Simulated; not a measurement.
Computed results, one entry a study.

```cif
data_cepb11
_symmetry_space_group_name_H-M 'P 1'
_symmetry_Int_Tables_number 1
_cell_length_a 6.0625
_cell_length_b 6.0625
_cell_length_c 26.8017
_cell_angle_alpha 90.000
_cell_angle_beta 90.000
_cell_angle_gamma 60.000
_cell_volume 853.09
loop_
_atom_site_label
_atom_site_type_symbol
_atom_site_fract_x
_atom_site_fract_y
_atom_site_fract_z
_atom_site_occupancy
Pb1 Pb 0.00000 0.00000 0.31714 1
Pb2 Pb 0.33333 0.33333 0.31714 1
Pb3 Pb 0.66667 0.66667 0.31714 1
Pb4 Pb 0.00000 0.66667 0.42378 1
Pb5 Pb 0.33333 0.00000 0.42378 1
Pb6 Pb 0.66667 0.33333 0.42378 1
Pb7 Pb 0.00768 0.32566 0.53665 1
Pb8 Pb 0.32566 0.66666 0.53665 1
Pb9 Pb 0.66666 0.00768 0.53665 1
Pb10 Pb 0.00000 0.00000 0.63942 1
Pb11 Pb 0.33333 0.33333 0.63943 1
Ce12 Ce 0.66667 0.66667 0.63580 1
_calc_subject 'Simulated STM of Pb(111)-(√3×√3)R30°-Ce surface alloy'
_calc_method 'plane-wave DFT, r2SCAN, built-in PAW; Tersoff-Hamann images (and 1 further level or step)'
_calc_program 'unnamed code'
_calc_settings_of_one_run 'cutoff 500 eV, 12×12×1 k-mesh, smearing width 0.05 eV, surface Pb(111)-(√3×√3)R30°-Ce surface alloy, biases (-0.2, -0.7, -1.5, 0.2, 0.7, 1.5) V, heights (3, 5) Å'
_calc_cost '4 runs, 13 min in all on 8 threads of Arm Neoverse N1, shared host (the runs of this entry)'
_calc_notes 'This run has no spin polarisation, although Ce can carry a moment. The program’s warnings: published levels not confirmed, structure snapped to symmetry and xc potential rough in thin density. The in-plane cell was held at the value typed in, not relaxed. The main runs have no spin polarisation; a magnetic state could lie lower and would change these results. Spin-orbit coupling is left out, which matters for the bands of elements this heavy.'
_calc_work_function '3.13 eV'
_calc_filled_states_sample_bias_minus_0p2_v_setpoint_the_mean_density_at_3_a 'corrugation 0.33 Å, highest over Ce'
_calc_filled_states_sample_bias_minus_0p2_v_setpoint_the_mean_density_at_5_a 'corrugation 0.19 Å, highest over Ce'
_calc_filled_states_sample_bias_minus_0p7_v_setpoint_the_mean_density_at_3_a 'corrugation 0.19 Å, highest over Pb'
_calc_filled_states_sample_bias_minus_0p7_v_setpoint_the_mean_density_at_5_a 'corrugation 0.049 Å, highest over Pb'
_calc_filled_states_sample_bias_minus_1p5_v_setpoint_the_mean_density_at_3_a 'corrugation 0.57 Å, highest over Pb'
_calc_filled_states_sample_bias_minus_1p5_v_setpoint_the_mean_density_at_5_a 'corrugation 0.27 Å, highest over Pb'
_calc_empty_states_sample_bias_plus_0p2_v_setpoint_the_mean_density_at_3_a 'corrugation 0.27 Å, highest over Pb'
_calc_empty_states_sample_bias_plus_0p2_v_setpoint_the_mean_density_at_5_a 'corrugation 0.22 Å, highest over Pb'
_calc_empty_states_sample_bias_plus_0p7_v_setpoint_the_mean_density_at_3_a 'corrugation 0.47 Å, highest over Ce'
_calc_empty_states_sample_bias_plus_0p7_v_setpoint_the_mean_density_at_5_a 'corrugation 0.19 Å, highest over Ce'
_calc_empty_states_sample_bias_plus_1p5_v_setpoint_the_mean_density_at_3_a 'corrugation 0.64 Å, highest over Ce'
_calc_empty_states_sample_bias_plus_1p5_v_setpoint_the_mean_density_at_5_a 'corrugation 0.33 Å, highest over Ce'
```

[Logs are printed without paths, hosts, clocks, repeated set-up lines and the standing remarks that a program may print on its own settings, such as how far it seeks lower states.]

[Hosts, paths, dates, database ids (printed as entryN), source tags and the programs' standing remarks are cut or masked in the printed files.]
